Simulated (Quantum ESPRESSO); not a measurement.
# Band extrema and thermoelectric coefficients of LaP (invented, zincblende type), part 4 of 7

How do electrons and holes move in LaP (invented, zincblende type)? Find the band edges, their curvature and the transport coefficients against doping.

Quantum ESPRESSO 7.5; DFT PBE, scalar-relativistic, plane waves, SSSP efficiency pseudopotentials.

So far, gap on the ground-state mesh (eV): step 2 (a first look on a coarse mesh) 1.42; step 3 (relaxing the structure) 1.55. The relaxed cell has a = 6.628 Å (conventional setting).

## (5) Band mesh and path

A mesh of 18×18×18 points at fixed density shows where the extrema lie and feeds the interpolation.

The input, nscf.in:

```
&control
  verbosity = 'high'
   calculation = 'nscf'
   prefix = 'x'
   outdir = './tmp'
   pseudo_dir = './pseudo'
/
&system
  nbnd = 16
   ibrav = 0
   nat = 2
   ntyp = 2
   ecutwfc = 45.0
   ecutrho = 360.0
   occupations = 'fixed'
/
&electrons
  diago_full_acc = .true.
  diago_thr_init = 1.0d-9
   conv_thr = 1.0d-12
   mixing_beta = 0.7
   electron_maxstep = 100
/
ATOMIC_SPECIES
 La    138.9055  La.upf
 P      30.9738  P.upf
CELL_PARAMETERS angstrom
     0.000000000    3.314204401    3.314204401
     3.314204401    0.000000000    3.314204401
     3.314204401    3.314204401    0.000000000
ATOMIC_POSITIONS crystal
 La     0.000000000   0.000000000   0.000000000
 P      0.250000000   0.250000000   0.250000000
K_POINTS automatic
 18 18 18 0 0 0
```

The run is started by

```bash
> OMP_NUM_THREADS=1 mpirun -n 4 pw.x -nk 4 -in nscf.in > nscf.out
```

Log:

```text
[banner, memory and clock lines left out]
Program PWSCF v.7.5

     file La.upf: wavefunction(s)  6S 0P 5D 0D 4F 0F renormalized

     Atomic positions and unit cell read from directory:
     ./tmp/x.save/

     Message from routine setup:
     using ibrav=0 with symmetry is DISCOURAGED, use correct ibrav instead

     G-vector sticks info

     bravais-lattice index     =            0
     lattice parameter (alat)  =       8.8571  a.u.
     unit-cell volume          =     491.3200 (a.u.)^3
     number of atoms/cell      =            2
     number of atomic types    =            2
     number of electrons       =        16.00
     number of Kohn-Sham states=           16
     kinetic-energy cutoff     =      45.0000  Ry
     charge density cutoff     =     360.0000  Ry
     Exchange-correlation= PBE
                           (   1   4   3   4   0   0   0)

     celldm(1)=   8.857133  celldm(2)=   0.000000  celldm(3)=   0.000000
     celldm(4)=   0.000000  celldm(5)=   0.000000  celldm(6)=   0.000000

     crystal axes: (cart. coord. in units of alat)
               a(1) = (   0.000000   0.707107   0.707107 )
               a(2) = (   0.707107   0.000000   0.707107 )
               a(3) = (   0.707107   0.707107   0.000000 )

     reciprocal axes: (cart. coord. in units 2 pi/alat)
               b(1) = ( -0.707107  0.707107  0.707107 )
               b(2) = (  0.707107 -0.707107  0.707107 )
               b(3) = (  0.707107  0.707107 -0.707107 )

     PseudoPot. # 1 for La read from file:
     ./pseudo/La.upf
     Pseudo is Projector augmented-wave + core cor, Zval = 11.0
     Shape of augmentation charge: BESSEL
     Using radial grid of 1101 points,  8 beta functions with:
                l(1) =   0
                l(2) =   0
                l(3) =   1
                l(4) =   1
                l(5) =   2
                l(6) =   2
                l(7) =   3
                l(8) =   3
     Q(r) pseudized with 0 coefficients

     PseudoPot. # 2 for P  read from file:
     ./pseudo/P.upf
     Pseudo is Ultrasoft + core correction, Zval =  5.0
     Using radial grid of 1147 points,  6 beta functions with:
                l(1) =   0
                l(2) =   0
                l(3) =   1
                l(4) =   1
                l(5) =   2
                l(6) =   2
     Q(r) pseudized with 0 coefficients

     atomic species   valence    mass     pseudopotential
     La               11.00   138.90550     La( 1.00)
     P                 5.00    30.97380     P ( 1.00)

     24 Sym. Ops. (no inversion) found

   Cartesian axes

     site n.     atom                  positions (alat units)
         1        La     tau(   1) = (   0.0000000   0.0000000   0.0000000  )
         2        P      tau(   2) = (   0.3535534   0.3535534   0.3535534  )

   Crystallographic axes

     site n.     atom                  positions (cryst. coord.)
         1        La     tau(   1) = (  0.0000000  0.0000000  0.0000000  )
         2        P      tau(   2) = (  0.2500000  0.2500000  0.2500000  )

     number of k points=   195
                       cart. coord. in units 2pi/alat
        k(    1) = (   0.0000000   0.0000000   0.0000000), wk =   0.0003429
        k(    2) = (   0.0392837   0.0392837  -0.0392837), wk =   0.0027435
        k(    3) = (   0.0785674   0.0785674  -0.0785674), wk =   0.0027435
        k(    4) = (   0.1178511   0.1178511  -0.1178511), wk =   0.0027435
        k(    5) = (   0.1571348   0.1571348  -0.1571348), wk =   0.0027435
        k(    6) = (   0.1964186   0.1964186  -0.1964186), wk =   0.0027435
        [...]

                       cryst. coord.
        k(    1) = (   0.0000000   0.0000000   0.0000000), wk =   0.0003429
        k(    2) = (  -0.0000000  -0.0000000   0.0555556), wk =   0.0027435
        k(    3) = (  -0.0000000  -0.0000000   0.1111111), wk =   0.0027435
        k(    4) = (   0.0000000   0.0000000   0.1666667), wk =   0.0027435
        k(    5) = (  -0.0000000  -0.0000000   0.2222222), wk =   0.0027435
        k(    6) = (  -0.0000000  -0.0000000   0.2777778), wk =   0.0027435
        [...]

     Dense  grid:    56833 G-vectors     FFT dimensions: (  54,  54,  54)

     Smooth grid:    19987 G-vectors     FFT dimensions: (  40,  40,  40)

     Dynamical RAM for                 wfc:       0.61 MB

     Dynamical RAM for     wfc (w. buffer):       0.61 MB

     Dynamical RAM for           str. fact:       1.73 MB

     Dynamical RAM for           local pot:       0.00 MB

     Dynamical RAM for          nlocal pot:       1.91 MB

     Dynamical RAM for                qrad:       7.31 MB

     Dynamical RAM for          rho,v,vnew:       6.21 MB

     Dynamical RAM for           G-vectors:       3.40 MB

     Dynamical RAM for          h,s,v(r/c):       0.05 MB

     Dynamical RAM for          <psi|beta>:       0.01 MB

     Dynamical RAM for                 psi:       1.22 MB

     Dynamical RAM for                hpsi:       1.22 MB

     Dynamical RAM for                spsi:       1.22 MB

     Dynamical RAM for      wfcinit/wfcrot:       1.23 MB

     Dynamical RAM for           addusdens:     121.19 MB

     The potential is recalculated from file :
     ./tmp/x.save/charge-density

     negative rho (up, down):  8.813E-05 0.000E+00
     Starting wfcs are   36 randomized atomic wfcs
     Checking if some PAW data can be deallocated...
       PAW data deallocated on    2 nodes for type:  1

     Band Structure Calculation
     Davidson diagonalization with overlap

     Computing kpt #:     1  of    49 on this pool

     Computing kpt #:     2  of    49 on this pool

     Computing kpt #:     3  of    49 on this pool

     Computing kpt #:     4  of    49 on this pool

     Computing kpt #:     5  of    49 on this pool

     Computing kpt #:     6  of    49 on this pool

     Computing kpt #:     7  of    49 on this pool

     Computing kpt #:     8  of    49 on this pool

     Computing kpt #:     9  of    49 on this pool

     Computing kpt #:    10  of    49 on this pool

     Computing kpt #:    11  of    49 on this pool
     c_bands:  2 eigenvalues not converged

     Computing kpt #:    12  of    49 on this pool

     Computing kpt #:    13  of    49 on this pool

     Computing kpt #:    14  of    49 on this pool

     Computing kpt #:    15  of    49 on this pool

     Computing kpt #:    16  of    49 on this pool

[...]
Computing kpt #:    42  of    49 on this pool

     Computing kpt #:    43  of    49 on this pool

     Computing kpt #:    44  of    49 on this pool

     Computing kpt #:    45  of    49 on this pool

     Computing kpt #:    46  of    49 on this pool

     Computing kpt #:    47  of    49 on this pool

     Computing kpt #:    48  of    49 on this pool

     Computing kpt #:    49  of    49 on this pool

     ethr =  1.00E-09,  avg # of iterations = 74.3

     End of band structure calculation

          k = 0.0000 0.0000 0.0000 (  2445 PWs)   bands (ev):

   -26.1760  -9.8301  -9.8301  -9.8301  -2.6973   4.4589   4.4589   4.4589
     7.4555   8.5536   8.5536   8.5536   8.7389   8.7389   8.7389   8.7502

          k = 0.0393 0.0393-0.0393 (  2517 PWs)   bands (ev):

   -26.1755  -9.8399  -9.8312  -9.8312  -2.6784   4.4336   4.4727   4.4727
     7.5173   8.5277   8.5277   8.5505   8.6968   8.6968   8.7390   8.8031

          k = 0.0786 0.0786-0.0786 (  2532 PWs)   bands (ev):

   -26.1742  -9.8680  -9.8344  -9.8344  -2.6246   4.3734   4.5121   4.5121
     7.6755   8.4608   8.4608   8.5422   8.6749   8.6749   8.7395   8.8563

          k = 0.1179 0.1179-0.1179 (  2535 PWs)   bands (ev):

   -26.1723  -9.9103  -9.8393  -9.8393  -2.5443   4.3132   4.5709   4.5709
     7.8658   8.3859   8.3859   8.5310   8.6685   8.6685   8.7404   8.9042

     [... levels at further points cut ...]
          k =-0.7071 0.3143-0.0000 (  2500 PWs)   bands (ev):

   -26.1563 -10.1047  -9.9669  -9.9230  -1.9383   4.4589   4.8199   5.6828
     7.2082   8.2400   8.4482   8.5417   8.6191   8.7160   8.8131   8.8839

     highest occupied, lowest unoccupied level (ev):     5.6828    7.2063

     XML data file, pseudopotentials, collected wavefunctions
```

Wall time 52 s (4 MPI ranks of Arm Neoverse V2, shared host); peak memory 0.19 GiB.

This step gave:

| Property | Result |
| --- | --- |
| gap on the band mesh | 1.523 eV |

## (6) Bands along a path

The levels are followed along a path through the zone.

A path through the symmetry points, for the eye.

bands.in, as its differences from nscf.in of step 5:

```diff
@@ -2,3 +2,3 @@
   verbosity = 'high'
-   calculation = 'nscf'
+   calculation = 'bands'
    prefix = 'x'
@@ -33,3 +33,12 @@
  P      0.250000000   0.250000000   0.250000000
-K_POINTS automatic
- 18 18 18 0 0 0
+K_POINTS crystal
+ 50
+   0.000000000  0.000000000  0.000000000 1
+  -0.062500000 -0.062500000  0.000000000 1
+  -0.125000000 -0.125000000  0.000000000 1
+  -0.187500000 -0.187500000  0.000000000 1
+  -0.250000000 -0.250000000  0.000000000 1
+  -0.312500000 -0.312500000  0.000000000 1
+  -0.375000000 -0.375000000  0.000000000 1
+  -0.437500000 -0.437500000  0.000000000 1
+      [... 42 more points cut here ...]
```

The run is started by

```bash
> OMP_NUM_THREADS=1 mpirun -n 4 pw.x -nk 4 -in bands.in > bands.out
```

Log:

```text
[banner, memory and clock lines left out]
Program PWSCF v.7.5

     file La.upf: wavefunction(s)  6S 0P 5D 0D 4F 0F renormalized

     Atomic positions and unit cell read from directory:
     ./tmp/x.save/

     Message from routine setup:
     using ibrav=0 with symmetry is DISCOURAGED, use correct ibrav instead

     G-vector sticks info

     bravais-lattice index     =            0
     lattice parameter (alat)  =       8.8571  a.u.
     unit-cell volume          =     491.3200 (a.u.)^3
     number of atoms/cell      =            2
     number of atomic types    =            2
     number of electrons       =        16.00
     number of Kohn-Sham states=           16
     kinetic-energy cutoff     =      45.0000  Ry
     charge density cutoff     =     360.0000  Ry
     Exchange-correlation= PBE
                           (   1   4   3   4   0   0   0)

     celldm(1)=   8.857133  celldm(2)=   0.000000  celldm(3)=   0.000000
     celldm(4)=   0.000000  celldm(5)=   0.000000  celldm(6)=   0.000000

     crystal axes: (cart. coord. in units of alat)
               a(1) = (   0.000000   0.707107   0.707107 )
               a(2) = (   0.707107   0.000000   0.707107 )
               a(3) = (   0.707107   0.707107   0.000000 )

     reciprocal axes: (cart. coord. in units 2 pi/alat)
               b(1) = ( -0.707107  0.707107  0.707107 )
               b(2) = (  0.707107 -0.707107  0.707107 )
               b(3) = (  0.707107  0.707107 -0.707107 )

     PseudoPot. # 1 for La read from file:
     ./pseudo/La.upf
     Pseudo is Projector augmented-wave + core cor, Zval = 11.0
     Shape of augmentation charge: BESSEL
     Using radial grid of 1101 points,  8 beta functions with:
                l(1) =   0
                l(2) =   0
                l(3) =   1
                l(4) =   1
                l(5) =   2
                l(6) =   2
                l(7) =   3
                l(8) =   3
     Q(r) pseudized with 0 coefficients

     PseudoPot. # 2 for P  read from file:
     ./pseudo/P.upf
     Pseudo is Ultrasoft + core correction, Zval =  5.0
     Using radial grid of 1147 points,  6 beta functions with:
                l(1) =   0
                l(2) =   0
                l(3) =   1
                l(4) =   1
                l(5) =   2
                l(6) =   2
     Q(r) pseudized with 0 coefficients

     atomic species   valence    mass     pseudopotential
     La               11.00   138.90550     La( 1.00)
     P                 5.00    30.97380     P ( 1.00)

     24 Sym. Ops. (no inversion) found

   Cartesian axes

     site n.     atom                  positions (alat units)
         1        La     tau(   1) = (   0.0000000   0.0000000   0.0000000  )
         2        P      tau(   2) = (   0.3535534   0.3535534   0.3535534  )

   Crystallographic axes

     site n.     atom                  positions (cryst. coord.)
         1        La     tau(   1) = (  0.0000000  0.0000000  0.0000000  )
         2        P      tau(   2) = (  0.2500000  0.2500000  0.2500000  )

     number of k points=    50
                       cart. coord. in units 2pi/alat
        k(    1) = (   0.0000000   0.0000000   0.0000000), wk =   0.0400000
        k(    2) = (   0.0000000   0.0000000  -0.0883883), wk =   0.0400000
        k(    3) = (   0.0000000   0.0000000  -0.1767767), wk =   0.0400000
        k(    4) = (  -0.0000000   0.0000000  -0.2651650), wk =   0.0400000
        k(    5) = (   0.0000000   0.0000000  -0.3535534), wk =   0.0400000
        k(    6) = (   0.0000000  -0.0000000  -0.4419417), wk =   0.0400000
        [...]

                       cryst. coord.
        k(    1) = (   0.0000000   0.0000000   0.0000000), wk =   0.0400000
        k(    2) = (  -0.0625000  -0.0625000   0.0000000), wk =   0.0400000
        k(    3) = (  -0.1250000  -0.1250000   0.0000000), wk =   0.0400000
        k(    4) = (  -0.1875000  -0.1875000   0.0000000), wk =   0.0400000
        k(    5) = (  -0.2500000  -0.2500000   0.0000000), wk =   0.0400000
        k(    6) = (  -0.3125000  -0.3125000   0.0000000), wk =   0.0400000
        [...]

     Dense  grid:    56833 G-vectors     FFT dimensions: (  54,  54,  54)

     Smooth grid:    19987 G-vectors     FFT dimensions: (  40,  40,  40)

     Dynamical RAM for                 wfc:       0.61 MB

     Dynamical RAM for     wfc (w. buffer):       0.61 MB

     Dynamical RAM for           str. fact:       1.73 MB

     Dynamical RAM for           local pot:       0.00 MB

     Dynamical RAM for          nlocal pot:       1.91 MB

     Dynamical RAM for                qrad:       7.31 MB

     Dynamical RAM for          rho,v,vnew:       6.21 MB

     Dynamical RAM for           G-vectors:       3.40 MB

     Dynamical RAM for          h,s,v(r/c):       0.05 MB

     Dynamical RAM for          <psi|beta>:       0.01 MB

     Dynamical RAM for                 psi:       1.22 MB

     Dynamical RAM for                hpsi:       1.22 MB

     Dynamical RAM for                spsi:       1.22 MB

     Dynamical RAM for      wfcinit/wfcrot:       1.23 MB

     Dynamical RAM for           addusdens:     121.19 MB

     The potential is recalculated from file :
     ./tmp/x.save/charge-density

     negative rho (up, down):  8.813E-05 0.000E+00
     Starting wfcs are   36 randomized atomic wfcs
     Checking if some PAW data can be deallocated...
       PAW data deallocated on    2 nodes for type:  1

     Band Structure Calculation
     Davidson diagonalization with overlap

     Computing kpt #:     1  of    13 on this pool

     Computing kpt #:     2  of    13 on this pool

     Computing kpt #:     3  of    13 on this pool

     Computing kpt #:     4  of    13 on this pool

     Computing kpt #:     5  of    13 on this pool

     Computing kpt #:     6  of    13 on this pool

     Computing kpt #:     7  of    13 on this pool

     Computing kpt #:     8  of    13 on this pool

     Computing kpt #:     9  of    13 on this pool

     Computing kpt #:    10  of    13 on this pool

     Computing kpt #:    11  of    13 on this pool

     Computing kpt #:    12  of    13 on this pool

     Computing kpt #:    13  of    13 on this pool

     ethr =  1.00E-09,  avg # of iterations = 71.9

     End of band structure calculation

          k = 0.0000 0.0000 0.0000 (  2445 PWs)   bands (ev):

   -26.1760  -9.8301  -9.8301  -9.8301  -2.6973   4.4589   4.4589   4.4589
     7.4555   8.5536   8.5536   8.5536   8.7389   8.7389   8.7389   8.7502

          k = 0.0000 0.0000-0.0884 (  2525 PWs)   bands (ev):

   -26.1752  -9.8433  -9.8336  -9.8336  -2.6655   4.3970   4.4927   4.4927
     7.5577   8.4522   8.5598   8.5598   8.6546   8.7404   8.7404   8.7502

          k = 0.0000 0.0000-0.1768 (  2541 PWs)   bands (ev):

   -26.1731  -9.8805  -9.8436  -9.8436  -2.5762   4.2490   4.5921   4.5921
     7.7941   8.2000   8.5761   8.5761   8.5906   8.7453   8.7453   8.7490

          k =-0.0000 0.0000-0.2652 (  2517 PWs)   bands (ev):

   -26.1699  -9.9346  -9.8585  -9.8585  -2.4461   4.0839   4.7515   4.7515
     7.8146   8.1115   8.5465   8.5957   8.5957   8.7474   8.7540   8.7540

     [... levels at further points cut ...]
          k = 0.0000 0.0000-0.7071 (  2498 PWs)   bands (ev):

   -26.1563 -10.1472  -9.9213  -9.9213  -1.9489   3.7922   5.6758   5.6758
     7.3073   8.2850   8.4774   8.5717   8.5717   8.7565   8.7987   8.7987

     XML data file, pseudopotentials, collected wavefunctions
```

The job ended after 15 s (4 MPI ranks; peak memory 0.19 GiB).

The electronic bands at the labelled points (eV, zero at the Fermi or highest occupied level of the dense run; v1 is the highest filled band, c1 the lowest empty one):

| point | v3 | v2 | v1 | c1 | c2 | c3 | c4 |
| --- | --- | --- | --- | --- | --- | --- | --- |
| Γ | -1.22 | -1.22 | -1.22 | 1.77 | 2.87 | 2.87 | 2.87 |
| halfway | -1.73 | -0.72 | -0.72 | 1.85 | 2.59 | 2.83 | 2.93 |
| X | -1.89 | -0.01 | -0.01 | 1.62 | 2.60 | 2.79 | 2.89 |
| halfway | -1.78 | -0.10 | -0.08 | 1.58 | 2.61 | 2.77 | 2.89 |
| U | -1.49 | -0.36 | -0.27 | 1.53 | 2.69 | 2.71 | 2.88 |
| jump to K | -1.49 | -0.36 | -0.27 | 1.53 | 2.69 | 2.71 | 2.88 |
| halfway | -1.40 | -0.93 | -0.90 | 2.41 | 2.46 | 2.69 | 2.88 |
| Γ | -1.22 | -1.22 | -1.22 | 1.77 | 2.87 | 2.87 | 2.87 |
| halfway | -1.40 | -1.01 | -1.01 | 2.40 | 2.63 | 2.63 | 2.83 |
| L | -1.09 | -0.83 | -0.83 | 2.48 | 2.69 | 2.71 | 2.71 |
| halfway | -1.05 | -0.98 | -0.47 | 1.98 | 2.61 | 2.75 | 2.83 |
| W | -1.13 | -0.96 | 0.00 | 1.52 | 2.56 | 2.77 | 2.86 |
| halfway | -1.66 | -0.33 | 0.00 | 1.57 | 2.58 | 2.77 | 2.87 |
| X | -1.89 | -0.01 | -0.01 | 1.62 | 2.60 | 2.79 | 2.89 |

The electronic bands as a text plot (rows in eV, shown from -1.9 to 3.1 only):

```
    3.0 |++++++++++++++++++++++++++++++++++++++++++++++++++++++++
    2.7 | +   ++++++++++++++++++++++++  +++++++++++++++++++++++++
    2.5 |  ++ ++   ++++++  +++  +++++       ++++++++ ++++++++++++
    2.3 |    +                +++++        ++       +
    2.1 |  +++              ++     ++    ++          +
    1.9 | +   ++                     +  +             +
    1.7 |+      ++   ++    +          ++               ++       +
    1.5 |         +++  ++++                              +++++++
    1.3 |
    1.1 |
    0.9 |
    0.7 |
    0.5 |
    0.3 |
    0.1 |            **                                  ********
   -0.1 |          **  ***                              *     **
   -0.3 |         *      ***                           *     *
   -0.6 |       **          **                       **
   -0.8 |     **           *  **                *****      **
   -1.0 |    *              *******         ****    *******
   -1.2 |****              *  **   *********   ******   ****
   -1.4 | ***                   ******   ******             *
   -1.6 |    *           **                                  *
   -1.8 |     ***********                                     ***
         Γ           X  U|K            Γ         L        W     X
```

On this path the gap is direct, 1.52 eV, with the valence top at W and the conduction bottom at W.

(Continued in part 5 of 7.)

[Launcher and loader lines and one remark on files are left out of these logs.]

[Logs are printed without paths, hosts, clocks, repeated set-up lines and the standing remarks that a program may print on its own settings, such as how far it seeks lower states.]

[Hosts, paths, dates, database ids (printed as entryN), source tags and the programs' standing remarks are cut or masked in the printed files.]
